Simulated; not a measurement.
# TiSe2 monolayer (2H) under uniaxial strain along a, the zigzag direction, with the width clamped

Wanted: the shifts of the zone-centre modes of TiSe2 monolayer (2H) with strain.

Program: an electronic-structure code. Level of theory: DFT PBE, scalar-relativistic, plane waves, PAW; PAW set soft_1. Results are calculated unless marked as measured.

## (1) The structure

The cell holds 3 atoms: 1 Ti and 2 Se. Cell: a = 3.500 Å, b = 3.500 Å, c = 30.460 Å, α = 90.0°, β = 90.0°, γ = 120.0°. Vacuum lies along c. The height across the vacuum is the one that the program set for its solve, not the one typed.

## (2) A rough relaxation first

The start is far from rest, so a relaxation with loose tolerances brings it close first. The program lengthens the typed cell of 20.0 Å along the normal to 30.5 Å, as its cut-off of the electrostatics needs, and moves no atom.

Contents of input.yaml:

```yaml
crystal:
  lattice:
    - [3.5, 0.0, 0.0]
    - [-1.75, 3.03109, 0.0]
    - [0.0, 0.0, 20.0]
  atoms:
    - { symbol: Ti, position: [0.333333, 0.666667, 0.5] }
    - { symbol: Se, position: [0.666667, 0.333333, 0.58325] }
    - { symbol: Se, position: [0.666667, 0.333333, 0.41675] }
  periodic: [true, true, false]
kpoints:
  mp_grid: { grid: [6, 6, 1] }
hamiltonian:
  xc: pbe
  pseudopotentials: { kind: paw, paw: { folder: soft_1 } }
scf:
  occupations: { method: gaussian, width: 0.1 }
output:
  forces: true
  stress: true
  eigenvalues: true
relax:
  adjacent_minimum: "off"
  f_tol: 0.05
  max_steps: 80
  cell: { stress_2d_tol: 0.02 }
```

Launch:

```sh
dft run input.yaml --threads 4 --pin off --max-ram 16384MiB --backend cpu --events-out ev --progress --plain --runs-dir out
```

Numbers of over 12 decimals in the logs are rounded to 6 here.

Output:

```text
[...]
F+E_penalty+E_count = -13440.84877203 eV   max|allowed force component| = 1.495e-4 eV/Å   (the final SCF, on the basis selected at the relaxed cell)
  cell:  # Å, volume = 322.7750 Å³
    - [3.497999, 0, 0.0]
    - [-1.749000, 3.029356, 0.0]
    - [0.0, 0.0, 30.46]
  atoms:
    - { symbol: Ti, position: [0.333333, 0.666667, 0.328299] }
    - { symbol: Se, position: [0.666667, 0.333333, 0.381362] }
    - { symbol: Se, position: [0.666667, 0.333333, 0.275237] }
[key lines of the parts left out:]
SCF converged after 7 iterations
Free energy (F): -13440.848772 eV
Fermi energy:    -5.871961 eV
P = ½ c Tr σ = -0.0049 N/m
```

Run time: 13 s. Hardware: 4 threads of Arm Neoverse V1, shared host; peak memory 0.61 GiB.

Relaxation path:

| step | energy less that of the first step (eV) | largest force component (eV/Å) | volume (Å³) |
| --- | --- | --- | --- |
| 1 | 0.0000 | 0.6079 | 323.14 |
| 2 | 0.0898 | 1.2893 | 330.25 |
| 3 | -0.0299 | 0.0703 | 323.99 |
| 4 | -0.0305 | 0.0031 | 323.22 |
| 5 | -0.0305 | 0.0002 | 322.78 |
| 6* | -0.0305 | 0.0001 | 322.78 |

Relaxation steps marked * repeat the geometry before them on a plane-wave basis chosen anew for their cell, so energy and pressure can jump there. Relaxation step 2 was tried and not accepted.

The run keeps the 12 symmetry operations that it works with, so distortions that break them were not tested.

| cell as run | before | after | change |
| --- | --- | --- | --- |
| a (Å) | 3.500 | 3.498 | -0.1 % |
| b (Å) | 3.500 | 3.498 | -0.1 % |

The atoms that moved most (Å, along periodic axes as changes of fractional coordinates times the final cell, across vacuum about the mean position):

| atom | dx | dy | dz | length |
| --- | --- | --- | --- | --- |
| Se3 | 0.000 | 0.000 | 0.049 | 0.049 |
| Se2 | 0.000 | 0.000 | -0.049 | 0.049 |

Final coordinates:

```
Ti Se
1.0
     3.49800    0.00000    0.00000
    -1.74900    3.02936    0.00000
     0.00000    0.00000   30.46000
Ti Se
1 2
Direct
  0.33333 0.66667 0.32830
  0.66667 0.33333 0.38136
  0.66667 0.33333 0.27524
```

A gap read on the k-mesh alone can miss the band edges.

This step gave:

| Property | Result |
| --- | --- |
| gap on the k-mesh | 0.6381 eV |
| area per atom | 3.532 Å² |

The relaxation ends with a largest force component of 1.5e-4 eV/Å.

## (3) Bringing the structure to rest

Harmonic phonons are second derivatives at a point where the forces vanish, and they are wanted at zero stress, so atoms and cell are relaxed first.

Contents of input.yaml:

```yaml
crystal:
  lattice:
    - [3.49799905, 0.0, 0.0]
    - [-1.748999525, 3.0293560397, 0.0]
    - [0.0, 0.0, 30.46]
  atoms:
    - { symbol: Ti, position: [0.3333333333, 0.6666666667, 0.3282994091] }
    - { symbol: Se, position: [0.6666666667, 0.3333333333, 0.3813617492] }
    - { symbol: Se, position: [0.6666666667, 0.3333333333, 0.2752370689] }
  periodic: [true, true, false]
kpoints:
  mp_grid: { grid: [9, 9, 1] }
hamiltonian:
  xc: pbe
  pseudopotentials: { kind: paw, paw: { folder: soft_1 } }
scf:
  occupations: { method: gaussian, width: 0.02 }
output:
  forces: true
  stress: true
  eigenvalues: true
  write_density: true
  write_potential: true
  elf: true
  volumetric_format: npy
relax:
  adjacent_minimum: "off"
  f_tol: 0.005
  max_steps: 80
  cell: { stress_2d_tol: 0.02 }
```

Output:

```text
[...]
Crystal: 3 atoms, lattice volume = 322.775 Å³
Basis set: ecut = 420 eV, 6251 PW (Γ), exchange–correlation on 48×48×432 points (8 copies of the dense FFT grid, shifted against one another)
Bands: 27, of which v1, the nominal top of the filled ones, is band 22 counted from 1 (21 counted from 0)
Symmetry: 12 space group operations
[...]
k-points: 12 of 81 (time reversal used)
[...]
SCF iter   1: F=—  HF=-13441.308929 eV  |F-HF|=—  |Δ(HF+E_count)|=         —  Δρ=2.28e-2  dr2=2.02e0  ethr=3.10e-3  ⟨swp⟩=13.1  Hψ=1952  notcnv=0
[...]
SCF iter  10: F=-13440.854094 eV  HF=-13440.854094 eV  |F-HF|=5.55e-10  |Δ(HF+E_count)|=   3.19e-8  Δρ=1.96e-7  dr2=1.29e-10  ethr=1.21e-11  ⟨swp⟩=8.1  Hψ=1982  notcnv=0
SCF 1 converged in 10 iterations: F = -13440.854094 eV  dr2 = 1.29e-10
[...]
relax step   1: F+E_penalty+E_count = -13440.85409435 eV  Δ(F+E_penalty+E_count) = +0.000e0 eV  max|allowed force component| = 1.633e-2 eV/Å  Δτ_max = 0.0000 Å  P = -0.107 N/m  Ω = 322.775 Å³  fix = [c, alpha, beta]  reactions: c +0.000 N/m  (10 SCF iters, dr2 threshold 1.00e-7 eV, accepted)
Crystal: 3 atoms, lattice volume = 321.653 Å³
[...]
SCF iter   6: F=-13440.854078 eV  HF=-13440.854078 eV  |F-HF|=3.49e-8  |Δ(HF+E_count)|=   1.25e-7  Δρ=1.23e-6  dr2=8.25e-9  ethr=3.79e-11  ⟨swp⟩=12.4  Hψ=3020  notcnv=0
SCF 2 converged in 6 iterations: F = -13440.854078 eV  dr2 = 8.25e-9
[...]
relax step   2: F+E_penalty+E_count = -13440.85407793 eV  Δ(F+E_penalty+E_count) = +1.642e-5 eV  max|allowed force component| = 4.569e-2 eV/Å  Δτ_max = 0.0063 Å  P = -0.013 N/m  Ω = 321.653 Å³  energy of the carried Pulay correction = +2.976e-5 eV  fix = [c, alpha, beta]  (6 SCF iters, dr2 threshold 1.67e-8 eV, rejected (line search))
Crystal: 3 atoms, lattice volume = 322.228 Å³
[...]
SCF iter  10: F=-13440.854224 eV  HF=-13440.854224 eV  |F-HF|=2.91e-11  |Δ(HF+E_count)|=  1.82e-12  Δρ=6.90e-9  dr2=1.58e-13  ethr=1.00e-12  ⟨swp⟩=9.7  Hψ=1731  notcnv=0
SCF 3 converged in 10 iterations: F = -13440.854224 eV  dr2 = 1.58e-13
relax step   3: F+E_penalty+E_count = -13440.85422383 eV  Δ(F+E_penalty+E_count) = -1.295e-4 eV  max|allowed force component| = 4.302e-3 eV/Å  Δτ_max = 0.0023 Å  P = -0.049 N/m  Ω = 322.228 Å³  energy of the carried Pulay correction = +1.451e-5 eV  fix = [c, alpha, beta]  reactions: c +0.000 N/m  (10 SCF iters, accepted)
[...]
relax step   4: F+E_penalty+E_count = -13440.85424344 eV  Δ(F+E_penalty+E_count) = -1.961e-5 eV  max|allowed force component| = 5.085e-4 eV/Å  Δτ_max = 0.0001 Å  P = -0.006 N/m  Ω = 321.994 Å³  energy of the carried Pulay correction = +2.070e-5 eV  fix = [c, alpha, beta]  reactions: c +0.000 N/m  (6 SCF iters, dr2 threshold 3.40e-9 eV, accepted)
[...]
SCF iter   9: F=-13440.854216 eV  HF=-13440.854216 eV  |F-HF|=1.82e-11  |Δ(HF+E_count)|=  2.18e-11  Δρ=8.50e-9  dr2=5.95e-13  ethr=1.00e-12  ⟨swp⟩=6.0  Hψ=1277  notcnv=0
SCF 5 converged in 9 iterations: F = -13440.854216 eV  dr2 = 5.95e-13
relax step   5: F+E_penalty+E_count = -13440.85421609 eV  Δ(F+E_penalty+E_count) = +2.735e-5 eV  max|allowed force component| = 5.243e-4 eV/Å  Δτ_max = 0.0000 Å  P = -0.006 N/m  Ω = 321.994 Å³  fix = [c, alpha, beta]  reactions: c +0.000 N/m  stress off target by 6.09e-3 N/m on what of the cell is left free  SCF on the basis re-selected at this cell (its energy is not comparable with the rows above)  (9 SCF iters)
[...]
SCF converged after 9 iterations
Free energy (F): -13440.854216 eV
[...]
Internal energy: -13440.854216 eV  (E = F + TS)
E sigma→0 (E₀):  -13440.854216 eV
Fermi energy:    -5.867377 eV
[...]
--- Forces (eV/Å), atoms counted from 1 ---
  atom   1  Ti     0.00000000    -0.00000000    -0.00000000
  atom   2  Se     0.00000000     0.00000000     0.00052428
  atom   3  Se     0.00000000    -0.00000000    -0.00052428
  max |Σ_I F_I| component: 1.33e-16 eV/Å
--- 2D stress c σ (N/m, compression-positive) ---
       -0.006092       0.000000       0.000000
       -0.000000      -0.006092      -0.000000
        0.000000       0.000000       0.000000
  P = ½ c Tr σ = -0.0061 N/m
--- Band table (eV; the first three rows and the last of 12) ---
  k-point 0: bands = [... 18 lower, -7.0352, -6.7379, -6.1730, -6.1730, -4.6846, -3.0489, -3.0489, -2.8629, ... 1 higher]
  k-point 1: bands = [... 18 lower, -6.9971, -6.9656, -6.3841, -6.2254, -4.7950, -3.3306, -3.2214, -3.0465, ... 1 higher]
  k-point 2: bands = [... 18 lower, -7.7525, -6.8259, -6.7922, -6.4356, -5.1665, -3.4983, -3.4229, -3.3424, ... 1 higher]
  k-point 11: bands = [... 18 lower, -9.1618, -8.5519, -8.1665, -6.7011, -4.9464, -4.0732, -3.1102, -2.9152, ... 1 higher]
--- Relaxed structure (4 steps of the walk, 3 accepted, 1 SCFs on fresh bases) ---
[...]
cell:  # Å, volume = 321.9942 Å³
    - [3.493765, 0.0, 0.0]
    - [-1.746883, 3.025689, 0.0]
    - [0.0, 0.0, 30.46]
  atoms:
    - { symbol: Ti, position: [0.333333, 0.666667, 0.328299] }
    - { symbol: Se, position: [0.666667, 0.333333, 0.381435] }
    - { symbol: Se, position: [0.666667, 0.333333, 0.275163] }
```

It took 20 s on 4 threads; peak memory 0.63 GiB.

The steps of the relaxation:

| step | energy less that of the first step (eV) | largest force component (eV/Å) | volume (Å³) |
| --- | --- | --- | --- |
| 1 | 0.0000 | 0.0163 | 322.78 |
| 2 | 0.0000 | 0.0457 | 321.65 |
| 3 | -0.0001 | 0.0043 | 322.23 |
| 4 | -0.0001 | 0.0005 | 321.99 |
| 5* | -0.0001 | 0.0005 | 321.99 |

Relaxation steps marked * repeat the geometry before them on a plane-wave basis chosen anew for their cell, so energy and pressure can jump there. Relaxation step 2 was tried and not accepted.

The run keeps the 12 symmetry operations that it works with, so distortions that break them were not tested.

| cell as run | before | after | change |
| --- | --- | --- | --- |
| a (Å) | 3.498 | 3.494 | -0.1 % |
| b (Å) | 3.498 | 3.494 | -0.1 % |

Final coordinates:

```xyz
3
Lattice="3.4938 0.0000 0.0000 -1.7469 3.0257 0.0000 0.0000 0.0000 30.4600" Properties=species:S:1:pos:R:3
Ti    0.0000    2.0171   10.0000
Se    1.7469    1.0086   11.6185
Se    1.7469    1.0086    8.3815
```

This step gave:

| Property | Result |
| --- | --- |
| gap on the k-mesh | 0.6119 eV |
| area per atom | 3.524 Å² |

ELF in the ac plane at fractional y = 0.333, with atoms of Se within 0.2 Å of it. It is the smooth field of the valence electrons, not physical close to the nuclei.

Ten even steps from '0' (0.00) to '9' (0.78), each cell a mean:
```
00000000000000
00000000000000
00000000000000
00000000000000
00000000000000
00000000000000
00000000000000
00000000000000
00000000000000
00000000000000
00000000000000
00000000000000
00000000111100
20001468999875
73126999756899
42113577666776
32113567666666
74126998655899
20002478999986
00000001111100
00000000000000
00000000000000
00000000000000
00000000000000
```
Columns run along a (3.5 Å), rows up along c (30.5 Å). Atoms in or near the plane, at fractional coordinates: Se at (0.67, 0.38), Se at (0.67, 0.28).

Electrostatic potential energy in the ac plane at fractional y = 0.333, with atoms of Se within 0.2 Å of it. With pseudopotentials it is smooth inside the atoms' cores, unlike the true potential.

Ten even steps from '_' (-18 eV) to '@' (0 eV), each cell a mean:
```
@@@@@@@@@@@@@@@@@@@@@@@@@@@@
@@@@@@@@@@@@@@@@@@@@@@@@@@@@
@@@@@@@@@@@@@@@@@@@@@@@@@@@@
@@@@@@@@@@@@@@@@@@@@@@@@@@@@
@@@@@@@@@@@@@@@@@@@@@@@@@@@@
@@@@@@@@@@@@@@@@@@@@@@@@@@@@
@@@@@@@@@@@@@@@@@@@@@@@@@@@@
@@@@@@@@@@@@@@@@@@@@@@@@@@@@
@@@@@@@@@@@@@@@@@@@@@@@@@@@@
@@@@@@@@@@@@@@@@@@@@@@@@@@@@
@@@@@@@@@@@@@@@@@@@@@@@@@@@@
@@@@@@@@@@@@@@@@@@@@@@@@@@@@
@@@@@@@@@@@@@@@@@@@@@@@@@@@@
@@@@@@@@@@@@@@@@%%%%%%%%@@@@
##%%%%%%##++..__==++++::__--
++++++++++++==------------++
++======++++++----------==++
##%%%%%%##++..__==**++..__::
@@@@@@@@@@@@@@%%%%####%%%%@@
@@@@@@@@@@@@@@@@@@@@@@@@@@@@
@@@@@@@@@@@@@@@@@@@@@@@@@@@@
@@@@@@@@@@@@@@@@@@@@@@@@@@@@
@@@@@@@@@@@@@@@@@@@@@@@@@@@@
@@@@@@@@@@@@@@@@@@@@@@@@@@@@
```
Columns run along a (3.5 Å; values clipped at the 3rd and 97th percentile), rows up along c (30.5 Å). Atoms in or near the plane, at fractional coordinates: Se at (0.67, 0.38), Se at (0.67, 0.28).

Valence density in the ac plane at fractional y = 0.333, with atoms of Se within 0.2 Å of it. It is the smooth field of the valence electrons, not physical close to the nuclei.

Ten steps, logarithmic in the rise over the least value, from '0' (0 e/Å³) to '9' (23 e/Å³), each cell a mean:
```
00000000000000
00000000000000
00000000000000
00000000000000
00000000000000
00000000000000
00000000000000
00000000000000
00000000000000
00000000000000
00000000000000
00000000000000
00000000000000
00000000010000
10001125899632
11111123455322
11111122343221
10001225899632
00000000111100
00000000000000
00000000000000
00000000000000
00000000000000
00000000000000
```
Columns run along a (3.5 Å), rows up along c (30.5 Å). Atoms in or near the plane, at fractional coordinates: Se at (0.67, 0.38), Se at (0.67, 0.28).

## (4) Tight relaxation

Phonons need small forces and stress, so the relaxation is finished with tight tolerances on 9×9×1 k points.

input.yaml, the sections that differ from step 3:

```yaml
crystal:
  lattice:
    - [3.4937652913, 0.0, 0.0]
    - [-1.7468826457, 3.0256894971, 0.0]
    - [0.0, 0.0, 30.46]
  atoms:
    - { symbol: Ti, position: [0.3333333333, 0.6666666667, 0.3282994091] }
    - { symbol: Se, position: [0.6666666667, 0.3333333333, 0.381435443] }
    - { symbol: Se, position: [0.6666666667, 0.3333333333, 0.2751633751] }
  periodic: [true, true, false]
scf:
  occupations: { method: fixed }
relax:
  adjacent_minimum: "off"
  f_tol: 0.001
  max_steps: 60
  cell: { stress_2d_tol: 0.002 }
# kpoints, hamiltonian, output: as in step 3
```

Output:

```text
[...]
Crystal: 3 atoms, lattice volume = 321.994 Å³
Basis set: ecut = 420 eV, 6251 PW (Γ), exchange–correlation on 48×48×432 points (8 copies of the dense FFT grid, shifted against one another)
Bands: 27, of which v1, the nominal top of the filled ones, is band 22 counted from 1 (21 counted from 0)
Symmetry: 12 space group operations
[...]
k-points: 12 of 81 (time reversal used)
[...]
--- Relaxed structure (3 steps of the walk, 3 accepted, 1 SCFs on fresh bases) ---
[...]
cell:  # Å, volume = 321.9577 Å³
    - [3.493568, 2.886595349564893e-11, 0.0]
    - [-1.746784, 3.025518, 0.0]
    - [0.0, 0.0, 30.46]
  atoms:
    - { symbol: Ti, position: [0.333333, 0.666667, 0.328299] }
    - { symbol: Se, position: [0.666667, 0.333333, 0.381439] }
    - { symbol: Se, position: [0.666667, 0.333333, 0.275160] }
[key lines of the parts left out:]
SCF converged after 10 iterations
Free energy (F): -13440.854217 eV
Fermi energy:    -6.172231 eV
P = ½ c Tr σ = -0.0015 N/m
```

Wall time 16 s (4 threads); peak memory 0.63 GiB; 60 s of CPU time.

Little changed from the start: no atom moved by 0.005 Å and no cell edge by 0.1 %.

Numbers from this step:

```yaml
gap_on_the_k_mesh: 0.6113 eV
area_per_atom: 3.523 Å²
```

Valence density in the ac plane at fractional y = 0.333, with atoms of Se within 0.2 Å of it. It is the smooth field of the valence electrons, not physical close to the nuclei.

Ten steps, logarithmic in the rise over the least value, from '_' (0 e/Å³) to '@' (23 e/Å³), each cell a mean:
```
____________________________
____________________________
____________________________
____________________________
____________________________
____________________________
____________________________
____________________________
____________________________
____________________________
____________________________
____________________________
____________________________
__________________..________
..______....::++%%@@@@**--::
............::--==++++--::::
............::::--==--::::..
..______..::::++%%@@@@**--::
________________........____
____________________________
____________________________
____________________________
____________________________
____________________________
```
Columns run along a (3.5 Å), rows up along c (30.5 Å). Atoms in or near the plane, at fractional coordinates: Se at (0.67, 0.38), Se at (0.67, 0.28).

ELF in the ac plane at fractional y = 0.333, with atoms of Se within 0.2 Å of it. It is the smooth field of the valence electrons, not physical close to the nuclei.

Values, 24 rows by 14 columns, each cell a mean:
```
0.00 0.00 0.00 0.00 0.00 0.00 0.00 0.00 0.00 0.00 0.00 0.00 0.00 0.00
0.00 0.00 0.00 0.00 0.00 0.00 0.00 0.00 0.00 0.00 0.00 0.00 0.00 0.00
0.00 0.00 0.00 0.00 0.00 0.00 0.00 0.00 0.00 0.00 0.00 0.00 0.00 0.00
0.00 0.00 0.00 0.00 0.00 0.00 0.00 0.00 0.00 0.00 0.00 0.00 0.00 0.00
0.00 0.00 0.00 0.00 0.00 0.00 0.00 0.00 0.00 0.00 0.00 0.00 0.00 0.00
0.00 0.00 0.00 0.00 0.00 0.00 0.00 0.00 0.00 0.00 0.00 0.00 0.00 0.00
0.00 0.00 0.00 0.00 0.00 0.00 0.00 0.00 0.00 0.00 0.00 0.00 0.00 0.00
0.00 0.00 0.00 0.00 0.00 0.00 0.00 0.00 0.00 0.00 0.00 0.00 0.00 0.00
0.00 0.00 0.00 0.00 0.00 0.00 0.00 0.00 0.00 0.00 0.00 0.00 0.00 0.00
0.00 0.00 0.00 0.00 0.00 0.00 0.00 0.00 0.00 0.00 0.00 0.00 0.00 0.00
0.00 0.00 0.00 0.00 0.00 0.00 0.00 0.00 0.00 0.00 0.00 0.00 0.00 0.00
0.00 0.00 0.00 0.00 0.00 0.00 0.00 0.00 0.00 0.00 0.00 0.00 0.00 0.00
0.01 0.00 0.00 0.00 0.00 0.01 0.04 0.07 0.10 0.11 0.11 0.09 0.05 0.02
0.19 0.06 0.02 0.03 0.13 0.33 0.52 0.65 0.71 0.73 0.72 0.68 0.59 0.44
0.60 0.30 0.13 0.19 0.49 0.72 0.78 0.72 0.55 0.45 0.49 0.66 0.77 0.77
0.36 0.20 0.12 0.15 0.30 0.47 0.57 0.59 0.53 0.48 0.50 0.57 0.59 0.54
0.31 0.17 0.11 0.13 0.25 0.41 0.52 0.55 0.51 0.48 0.49 0.54 0.55 0.48
0.62 0.32 0.14 0.21 0.51 0.72 0.78 0.70 0.51 0.40 0.44 0.63 0.76 0.77
0.23 0.07 0.02 0.04 0.16 0.38 0.57 0.70 0.75 0.77 0.76 0.72 0.64 0.49
0.01 0.00 0.00 0.00 0.01 0.02 0.05 0.10 0.13 0.15 0.14 0.11 0.07 0.04
0.00 0.00 0.00 0.00 0.00 0.00 0.00 0.00 0.00 0.00 0.00 0.00 0.00 0.00
0.00 0.00 0.00 0.00 0.00 0.00 0.00 0.00 0.00 0.00 0.00 0.00 0.00 0.00
0.00 0.00 0.00 0.00 0.00 0.00 0.00 0.00 0.00 0.00 0.00 0.00 0.00 0.00
0.00 0.00 0.00 0.00 0.00 0.00 0.00 0.00 0.00 0.00 0.00 0.00 0.00 0.00
```
Columns run along a (3.5 Å), rows up along c (30.5 Å). Atoms in or near the plane, at fractional coordinates: Se at (0.67, 0.38), Se at (0.67, 0.28).

Electrostatic potential energy in the ac plane at fractional y = 0.333, with atoms of Se within 0.2 Å of it. With pseudopotentials it is smooth inside the atoms' cores, unlike the true potential.

Ten even steps from '_' (-18 eV) to '@' (0 eV), each cell a mean:
```
@@@@@@@@@@@@@@@@@@@@@@@@@@@@
@@@@@@@@@@@@@@@@@@@@@@@@@@@@
@@@@@@@@@@@@@@@@@@@@@@@@@@@@
@@@@@@@@@@@@@@@@@@@@@@@@@@@@
@@@@@@@@@@@@@@@@@@@@@@@@@@@@
@@@@@@@@@@@@@@@@@@@@@@@@@@@@
@@@@@@@@@@@@@@@@@@@@@@@@@@@@
@@@@@@@@@@@@@@@@@@@@@@@@@@@@
@@@@@@@@@@@@@@@@@@@@@@@@@@@@
@@@@@@@@@@@@@@@@@@@@@@@@@@@@
@@@@@@@@@@@@@@@@@@@@@@@@@@@@
@@@@@@@@@@@@@@@@@@@@@@@@@@@@
@@@@@@@@@@@@@@@@@@@@@@@@@@@@
@@@@@@@@@@@@@@@@%%%%%%%%@@@@
##%%%%%%##++..__==++++::__--
++++++++++++==------------++
++======++++++----------==++
##%%%%%%##++..__==**++..__::
@@@@@@@@@@@@@@%%%%####%%%%@@
@@@@@@@@@@@@@@@@@@@@@@@@@@@@
@@@@@@@@@@@@@@@@@@@@@@@@@@@@
@@@@@@@@@@@@@@@@@@@@@@@@@@@@
@@@@@@@@@@@@@@@@@@@@@@@@@@@@
@@@@@@@@@@@@@@@@@@@@@@@@@@@@
```
Columns run along a (3.5 Å; values clipped at the 3rd and 97th percentile), rows up along c (30.5 Å). Atoms in or near the plane, at fractional coordinates: Se at (0.67, 0.38), Se at (0.67, 0.28).

The largest force component left is 0.34 meV/Å, within the tolerances set.

(Part 1 of 2 ends here.)

[Logs are printed without paths, hosts, clocks, repeated set-up lines and the standing remarks that a program may print on its own settings, such as how far it seeks lower states.]

[Hosts, paths, dates, database ids (printed as entryN), source tags and the programs' standing remarks are cut or masked in the printed files.]
